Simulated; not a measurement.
# PtS2 monolayer (2H): modes against uniaxial strain along the armchair direction, normal to a, with the width clamped

Aim: how do the optical modes of PtS2 monolayer (2H) shift and split under this strain?

Calculated with an electronic-structure code; DFT PBE, scalar-relativistic, plane waves, PAW; PAW set soft_1.

**1. The starting structure**

The cell holds 3 atoms: 1 Pt and 2 S. Its edges and angles: a = 3.520 Å, b = 3.520 Å, c = 30.000 Å, α = 90.0°, β = 90.0°, γ = 120.0°. Vacuum lies along c. The height across the vacuum is the one that the program set for its solve, not the one typed.

**2. A rough relaxation first**

A rough relaxation comes first, because large forces or stress need no tight tolerances yet. The program lengthens the typed cell of 20.0 Å along the normal to 30.0 Å, as its cut-off of the electrostatics needs, and moves no atom.

Contents of input.yaml:

```yaml
crystal:
  lattice:
    - [3.52, 0.0, 0.0]
    - [-1.76, 3.04841, 0.0]
    - [0.0, 0.0, 20.0]
  atoms:
    - { symbol: Pt, position: [0.333333, 0.666667, 0.5] }
    - { symbol: S, position: [0.666667, 0.333333, 0.5775] }
    - { symbol: S, position: [0.666667, 0.333333, 0.4225] }
  periodic: [true, true, false]
kpoints:
  mp_grid: { grid: [6, 6, 1] }
hamiltonian:
  xc: pbe
  pseudopotentials: { kind: paw, paw: { folder: soft_1 } }
scf:
  occupations: { method: gaussian, width: 0.1 }
output:
  forces: true
  stress: true
  eigenvalues: true
relax:
  adjacent_minimum: "off"
  f_tol: 0.05
  max_steps: 80
  cell: { stress_2d_tol: 0.02 }
```

On the command line:

```sh
$ dft run input.yaml --threads 4 --pin off --max-ram 16384MiB --backend cpu --events-out ev --progress --plain --runs-dir out
```

Numbers of over 12 decimals in the logs are rounded to 6 here.

The log of the run:

```text
[...]
F+E_penalty+E_count = -14328.15393031 eV   max|allowed force component| = 1.195e-3 eV/Å   (the final SCF, on the basis selected at the relaxed cell)
  cell:  # Å, volume = 311.5976 Å³
    - [3.463148, 0.0, 0.0]
    - [-1.731574, 2.999174, 0.0]
    - [0.0, 0.0, 30.0]
  atoms:
    - { symbol: Pt, position: [0.333333, 0.666667, 0.333333] }
    - { symbol: S, position: [0.666667, 0.333333, 0.380305] }
    - { symbol: S, position: [0.666667, 0.333333, 0.286362] }
[key lines of the parts left out:]
SCF converged after 7 iterations
Free energy (F): -14328.153930 eV
Fermi energy:    -5.311540 eV
P = ½ c Tr σ = 0.0099 N/m
```

It took 9.1 s on 4 threads of Arm Neoverse V1, shared host; peak memory 0.54 GiB.

The steps of the relaxation:

```csv
step,energy less that of the first step (eV),largest force component (eV/Å),volume (Å³)
1,0.0000,1.6179,321.91
2,-0.2916,0.4677,315.83
3,-0.3109,0.0743,314.85
4,-0.3125,0.0088,312.79
5,-0.3127,0.0009,311.60
6*,-0.3123,0.0012,311.60
```

Relaxation steps marked * repeat the geometry before them on a plane-wave basis chosen anew for their cell, so energy and pressure can jump there.

The run keeps the 12 symmetry operations that it works with, so distortions that break them were not tested.

```csv
cell as run,before,after,change
a (Å),3.520,3.463,-1.6 %
b (Å),3.520,3.463,-1.6 %
```

The atoms that moved most (Å, along periodic axes as changes of fractional coordinates times the final cell, across vacuum about the mean position):

```csv
atom,dx,dy,dz,length
S2,0.000,0.000,-0.141,0.141
S3,0.000,0.000,0.141,0.141
```

The relaxed structure:

```xyz
3
Lattice="3.4631 0.0000 0.0000 -1.7316 2.9992 0.0000 0.0000 0.0000 30.0000" Properties=species:S:1:pos:R:3
Pt    0.0000    1.9994   10.0000
S     1.7316    0.9997   11.4091
S     1.7316    0.9997    8.5909
```

Numbers from this step:

- gap on the k-mesh: 0 eV
- area per atom: 3.462 Å²

The relaxation ends with a largest force component of 0.0012 eV/Å.

**3. Bringing the structure to rest**

Harmonic phonons are second derivatives at a point where the forces vanish, and they are wanted at zero stress, so atoms and cell are relaxed first.

Contents of input.yaml:

```yaml
crystal:
  lattice:
    - [3.4631482744, 0.0, 0.0]
    - [-1.7315741372, 2.9991743827, 0.0]
    - [0.0, 0.0, 30.0]
  atoms:
    - { symbol: Pt, position: [0.3333333333, 0.6666666667, 0.3333333333] }
    - { symbol: S, position: [0.6666666667, 0.3333333333, 0.3803046162] }
    - { symbol: S, position: [0.6666666667, 0.3333333333, 0.2863620505] }
  periodic: [true, true, false]
kpoints:
  mp_grid: { grid: [15, 15, 1] }
hamiltonian:
  xc: pbe
  pseudopotentials: { kind: paw, paw: { folder: soft_1 } }
scf:
  occupations: { method: gaussian, width: 0.1 }
output:
  forces: true
  stress: true
  eigenvalues: true
  write_density: true
  write_potential: true
  elf: true
  volumetric_format: npy
relax:
  adjacent_minimum: "off"
  f_tol: 0.005
  max_steps: 80
  cell: { stress_2d_tol: 0.02 }
```

The log of the run:

```text
[...]
Crystal: 3 atoms, lattice volume = 311.598 Å³
Basis set: ecut = 420 eV, 6071 PW (Γ), exchange–correlation on 48×48×432 points (8 copies of the dense FFT grid, shifted against one another)
Bands: 19, of which v1, the nominal top of the filled ones, is band 15 counted from 1 (14 counted from 0)
Symmetry: 12 space group operations
[...]
k-points: 27 of 225 (time reversal used)
[...]
SCF iter   1: F=—  HF=-14329.177469 eV  |F-HF|=—  |Δ(HF+E_count)|=         —  Δρ=3.85e-2  dr2=6.23e0  ethr=3.10e-3  ⟨swp⟩=16.3  Hψ=5052  notcnv=0
[...]
SCF iter   8: F=-14328.151580 eV  HF=-14328.151580 eV  |F-HF|=1.84e-8  |Δ(HF+E_count)|=   7.77e-7  Δρ=2.12e-6  dr2=2.25e-8  ethr=3.33e-10  ⟨swp⟩=24.7  Hψ=6595  notcnv=0
SCF 1 converged in 8 iterations: F = -14328.151580 eV  dr2 = 2.25e-8
[...]
relax step   1: F+E_penalty+E_count = -14328.15158010 eV  Δ(F+E_penalty+E_count) = +0.000e0 eV  max|allowed force component| = 6.559e-2 eV/Å  Δτ_max = 0.0000 Å  P = +0.196 N/m  Ω = 311.598 Å³  fix = [c, alpha, beta]  reactions: c +0.000 N/m  (8 SCF iters, dr2 threshold 1.00e-7 eV, accepted)
Crystal: 3 atoms, lattice volume = 313.546 Å³
Basis set: ecut = 420 eV, 6095 PW (Γ), exchange–correlation on 48×48×432 points (8 copies of the dense FFT grid, shifted against one another)
[...]
SCF iter   5: F=-14328.153089 eV  HF=-14328.153089 eV  |F-HF|=1.79e-7  |Δ(HF+E_count)|=   2.95e-6  Δρ=4.16e-6  dr2=3.61e-8  ethr=8.96e-10  ⟨swp⟩=23.8  Hψ=6740  notcnv=0
SCF 2 converged in 5 iterations: F = -14328.153089 eV  dr2 = 3.61e-8
relax step   2: F+E_penalty+E_count = -14328.15308884 eV  Δ(F+E_penalty+E_count) = -1.509e-3 eV  max|allowed force component| = 1.536e-2 eV/Å  Δτ_max = 0.0111 Å  P = +0.145 N/m  Ω = 313.546 Å³  energy of the carried Pulay correction = -7.857e-5 eV  fix = [c, alpha, beta]  reactions: c +0.000 N/m  (5 SCF iters, dr2 threshold 2.69e-7 eV, accepted)
Crystal: 3 atoms, lattice volume = 315.246 Å³
Basis set: ecut = 420 eV, 6167 PW (Γ), exchange–correlation on 48×48×432 points (8 copies of the dense FFT grid, shifted against one another)
[...]
SCF iter   6: F=-14328.153412 eV  HF=-14328.153412 eV  |F-HF|=1.26e-8  |Δ(HF+E_count)|=   1.60e-7  Δρ=3.33e-7  dr2=2.78e-10  ethr=5.35e-11  ⟨swp⟩=11.9  Hψ=4649  notcnv=0
SCF 3 converged in 6 iterations: F = -14328.153412 eV  dr2 = 2.78e-10
relax step   3: F+E_penalty+E_count = -14328.15341173 eV  Δ(F+E_penalty+E_count) = -3.229e-4 eV  max|allowed force component| = 3.363e-3 eV/Å  Δτ_max = 0.0075 Å  P = +0.026 N/m  Ω = 315.246 Å³  energy of the carried Pulay correction = -1.467e-4 eV  fix = [c, alpha, beta]  reactions: c +0.000 N/m  (6 SCF iters, dr2 threshold 3.21e-8 eV, accepted)
[...]
relax step   4: F+E_penalty+E_count = -14328.15340949 eV  Δ(F+E_penalty+E_count) = +2.241e-6 eV  max|allowed force component| = 6.870e-4 eV/Å  Δτ_max = 0.0002 Å  P = +0.003 N/m  Ω = 315.384 Å³  energy of the carried Pulay correction = -1.523e-4 eV  fix = [c, alpha, beta]  reactions: c +0.000 N/m  (5 SCF iters, dr2 threshold 1.05e-9 eV, accepted)
[...]
SCF iter   6: F=-14328.153563 eV  HF=-14328.153563 eV  |F-HF|=1.56e-10  |Δ(HF+E_count)|=  8.33e-10  Δρ=1.99e-8  dr2=1.82e-12  ethr=1.00e-12  ⟨swp⟩=15.4  Hψ=4544  notcnv=0
SCF 5 converged in 6 iterations: F = -14328.153563 eV  dr2 = 1.82e-12
relax step   5: F+E_penalty+E_count = -14328.15356292 eV  Δ(F+E_penalty+E_count) = -1.534e-4 eV  max|allowed force component| = 5.624e-4 eV/Å  Δτ_max = 0.0000 Å  P = +0.003 N/m  Ω = 315.384 Å³  fix = [c, alpha, beta]  reactions: c +0.000 N/m  stress off target by 2.94e-3 N/m on what of the cell is left free  SCF on the basis re-selected at this cell (its energy is not comparable with the rows above)  (6 SCF iters)
basis re-selected at this cell: Δ(F+E_penalty+E_count) = -1.534e-4 eV, ΔP = -0.000 N/m vs the last step (what re-selecting the basis moved, of the pressure what is left beyond the Pulay correction that the steps carried, after the strain that the cell walked since its last selection, with what the two solves' SCF thresholds leave and, on support functions, any second-order correction that the steps lacked; it is no m [...]
SCF converged after 6 iterations
Free energy (F): -14328.153563 eV
[...]
Internal energy: -14328.140979 eV  (E = F + TS)
E sigma→0 (E₀):  -14328.147271 eV
Entropy (-TS):   -0.012584 eV (-4.195 meV/atom)
Fermi energy:    -5.207573 eV
[...]
--- Forces (eV/Å), atoms counted from 1 ---
  atom   1  Pt    -0.00000000     0.00000000     0.00000000
  atom   2  S     -0.00000000    -0.00000000     0.00056235
  atom   3  S     -0.00000000    -0.00000000    -0.00056235
  max |Σ_I F_I| component: 1.16e-16 eV/Å
--- 2D stress c σ (N/m, compression-positive) ---
        0.002944      -0.000000       0.000000
       -0.000000       0.002944       0.000000
        0.000000       0.000000       0.000000
  P = ½ c Tr σ = 0.0029 N/m
--- Band table (eV; the first three rows and the last of 27) ---
  k-point 0: bands = [... 11 lower, -7.5564, -6.7939, -4.8948, -4.8948, -4.5087, -4.5087, -2.1680, -0.4504]
  k-point 1: bands = [... 11 lower, -7.6187, -6.7438, -5.0260, -4.8364, -4.6851, -4.6039, -1.9063, -0.3818]
  k-point 2: bands = [... 11 lower, -7.8063, -6.6699, -5.2750, -5.0611, -4.8656, -4.6787, -1.3053, -0.1843]
  k-point 26: bands = [... 11 lower, -8.6796, -8.5146, -8.2484, -5.7980, -4.4616, -4.0507, -0.1742, 0.1697]
--- Relaxed structure (4 steps of the walk, 4 accepted, 1 SCFs on fresh bases) ---
[...]
cell:  # Å, volume = 315.3843 Å³
    - [3.484128, 0, 0.0]
    - [-1.742064, 3.017343, 0.0]
    - [0.0, 0.0, 30.0]
  atoms:
    - { symbol: Pt, position: [0.333333, 0.666667, 0.333333] }
    - { symbol: S, position: [0.666667, 0.333333, 0.379677] }
    - { symbol: S, position: [0.666667, 0.333333, 0.286989] }
```

Wall time 28 s (4 threads); peak memory 0.63 GiB.

Step by step:

```csv
step,energy less that of the first step (eV),largest force component (eV/Å),volume (Å³)
1,0.0000,0.0656,311.60
2,-0.0015,0.0154,313.55
3,-0.0018,0.0034,315.25
4,-0.0018,0.0007,315.38
5*,-0.0020,0.0006,315.38
```

Relaxation steps marked * repeat the geometry before them on a plane-wave basis chosen anew for their cell, so energy and pressure can jump there.

Forces are held to the 12 operations that the run works with; a distortion that breaks them can't arise in this run.

```csv
cell as run,before,after,change
a (Å),3.463,3.484,+0.6 %
b (Å),3.463,3.484,+0.6 %
```

The atoms that moved most (Å, along periodic axes as changes of fractional coordinates times the final cell, across vacuum about the mean position):

```csv
atom,dx,dy,dz,length
S2,0.000,0.000,-0.019,0.019
S3,0.000,0.000,0.019,0.019
```

The relaxed structure:

```cif
data_structure
_symmetry_space_group_name_H-M 'P 1'
_symmetry_Int_Tables_number 1
_cell_length_a 3.4841
_cell_length_b 3.4841
_cell_length_c 30.0000
_cell_angle_alpha 90.000
_cell_angle_beta 90.000
_cell_angle_gamma 120.000
_cell_volume 315.38
loop_
_atom_site_label
_atom_site_type_symbol
_atom_site_fract_x
_atom_site_fract_y
_atom_site_fract_z
_atom_site_occupancy
Pt1 Pt 0.33333 0.66667 0.33333 1
S2 S 0.66667 0.33333 0.37968 1
S3 S 0.66667 0.33333 0.28699 1
```

Numbers from this step:

```yaml
area_per_atom: 3.504 Å²
```

ELF in the ac plane at fractional y = 0.333, with atoms of S within 0.2 Å of it. It is the smooth field of the valence electrons, not physical close to the nuclei.

Values, 24 rows by 14 columns, each cell a mean:
```
0.00 0.00 0.00 0.00 0.00 0.00 0.00 0.00 0.00 0.00 0.00 0.00 0.00 0.00
0.00 0.00 0.00 0.00 0.00 0.00 0.00 0.00 0.00 0.00 0.00 0.00 0.00 0.00
0.00 0.00 0.00 0.00 0.00 0.00 0.00 0.00 0.00 0.00 0.00 0.00 0.00 0.00
0.00 0.00 0.00 0.00 0.00 0.00 0.00 0.00 0.00 0.00 0.00 0.00 0.00 0.00
0.00 0.00 0.00 0.00 0.00 0.00 0.00 0.00 0.00 0.00 0.00 0.00 0.00 0.00
0.00 0.00 0.00 0.00 0.00 0.00 0.00 0.00 0.00 0.00 0.00 0.00 0.00 0.00
0.00 0.00 0.00 0.00 0.00 0.00 0.00 0.00 0.00 0.00 0.00 0.00 0.00 0.00
0.00 0.00 0.00 0.00 0.00 0.00 0.00 0.00 0.00 0.00 0.00 0.00 0.00 0.00
0.00 0.00 0.00 0.00 0.00 0.00 0.00 0.00 0.00 0.00 0.00 0.00 0.00 0.00
0.00 0.00 0.00 0.00 0.00 0.00 0.00 0.00 0.00 0.00 0.00 0.00 0.00 0.00
0.00 0.00 0.00 0.00 0.00 0.00 0.00 0.00 0.00 0.00 0.00 0.00 0.00 0.00
0.00 0.00 0.00 0.00 0.00 0.00 0.00 0.00 0.00 0.00 0.00 0.00 0.00 0.00
0.01 0.00 0.00 0.00 0.00 0.01 0.02 0.03 0.04 0.05 0.05 0.04 0.03 0.01
0.13 0.04 0.01 0.02 0.09 0.24 0.41 0.55 0.62 0.64 0.63 0.58 0.48 0.34
0.50 0.21 0.10 0.14 0.38 0.67 0.82 0.78 0.57 0.47 0.50 0.70 0.83 0.78
0.33 0.30 0.30 0.30 0.32 0.39 0.48 0.53 0.47 0.40 0.43 0.51 0.51 0.44
0.37 0.29 0.26 0.27 0.34 0.46 0.58 0.60 0.47 0.37 0.41 0.56 0.61 0.53
0.46 0.18 0.07 0.11 0.34 0.64 0.81 0.81 0.68 0.61 0.63 0.77 0.83 0.75
0.09 0.03 0.01 0.01 0.06 0.17 0.30 0.43 0.50 0.52 0.51 0.46 0.37 0.24
0.00 0.00 0.00 0.00 0.00 0.00 0.01 0.02 0.02 0.03 0.02 0.02 0.01 0.01
0.00 0.00 0.00 0.00 0.00 0.00 0.00 0.00 0.00 0.00 0.00 0.00 0.00 0.00
0.00 0.00 0.00 0.00 0.00 0.00 0.00 0.00 0.00 0.00 0.00 0.00 0.00 0.00
0.00 0.00 0.00 0.00 0.00 0.00 0.00 0.00 0.00 0.00 0.00 0.00 0.00 0.00
0.00 0.00 0.00 0.00 0.00 0.00 0.00 0.00 0.00 0.00 0.00 0.00 0.00 0.00
```
Columns run along a (3.5 Å), rows up along c (30.0 Å). Atoms in or near the plane, at fractional coordinates: S at (0.67, 0.38), S at (0.67, 0.29).

Electrostatic potential energy in the ac plane at fractional y = 0.333, with atoms of S within 0.2 Å of it. With pseudopotentials it is smooth inside the atoms' cores, unlike the true potential.

Values in eV, 24 rows by 14 columns, each cell a mean:
```
  0   0   0   0   0   0   0   0   0   0   0   0   0   0
  0   0   0   0   0   0   0   0   0   0   0   0   0   0
  0   0   0   0   0   0   0   0   0   0   0   0   0   0
  0   0   0   0   0   0   0   0   0   0   0   0   0   0
  0   0   0   0   0   0   0   0   0   0   0   0   0   0
  0   0   0   0   0   0   0   0   0   0   0   0   0   0
  0   0   0   0   0   0   0   0   0   0   0   0   0   0
  0   0   0   0   0   0   0   0   0   0   0   0   0   0
  0   0   0   0   0   0   0   0   0   0   0   0   0   0
  0   0   0   0   0   0   0   0   0   0   0   0   0   0
  0   0   0   0   0   0   0   0   0   0   0   0   0   0
  0   0   0   0   0   0   0   0   0   0   0   0   0   0
  0   0   0   0   0   0   0   0   0   0   0   0   0   0
  0   0   0   0   0  -1  -1  -1  -2  -2  -2  -1  -1  -1
 -4  -2  -2  -2  -3  -6 -15 -26 -29 -30 -30 -28 -21 -10
 -7  -9 -10  -9  -8  -7  -9 -16 -19 -20 -20 -17 -12  -8
 -7  -7  -8  -8  -7  -8 -12 -21 -24 -25 -24 -22 -16  -9
 -3  -2  -1  -1  -2  -5 -12 -21 -25 -26 -25 -23 -17  -8
  0   0   0   0   0   0   0  -1  -1  -1  -1  -1   0   0
  0   0   0   0   0   0   0   0   0   0   0   0   0   0
  0   0   0   0   0   0   0   0   0   0   0   0   0   0
  0   0   0   0   0   0   0   0   0   0   0   0   0   0
  0   0   0   0   0   0   0   0   0   0   0   0   0   0
  0   0   0   0   0   0   0   0   0   0   0   0   0   0
```
Columns run along a (3.5 Å; values clipped at the 3rd and 97th percentile), rows up along c (30.0 Å). Atoms in or near the plane, at fractional coordinates: S at (0.67, 0.38), S at (0.67, 0.29).

Valence density in the ac plane at fractional y = 0.333, with atoms of S within 0.2 Å of it. It is the smooth field of the valence electrons, not physical close to the nuclei.

Ten even steps from '_' (0.00 × 1e-1 e/Å³) to '@' (8.83 × 1e-1 e/Å³), each cell a mean:
```
____________________________
____________________________
____________________________
____________________________
____________________________
____________________________
____________________________
____________________________
____________________________
____________________________
____________________________
____________________________
____________________________
________________......______
::..__....--**@@@@##%%@@%%==
====++++====++**##**####**==
============**%%%%####%%##++
..______..::++%%%%##%%%%**--
____________________________
____________________________
____________________________
____________________________
____________________________
____________________________
```
Columns run along a (3.5 Å), rows up along c (30.0 Å). Atoms in or near the plane, at fractional coordinates: S at (0.67, 0.38), S at (0.67, 0.29).

(Continued in part 2 of 3.)

[Logs are printed without paths, hosts, clocks, repeated set-up lines and the standing remarks that a program may print on its own settings, such as how far it seeks lower states.]

[Hosts, paths, dates, database ids (printed as entryN), source tags and the programs' standing remarks are cut or masked in the printed files.]
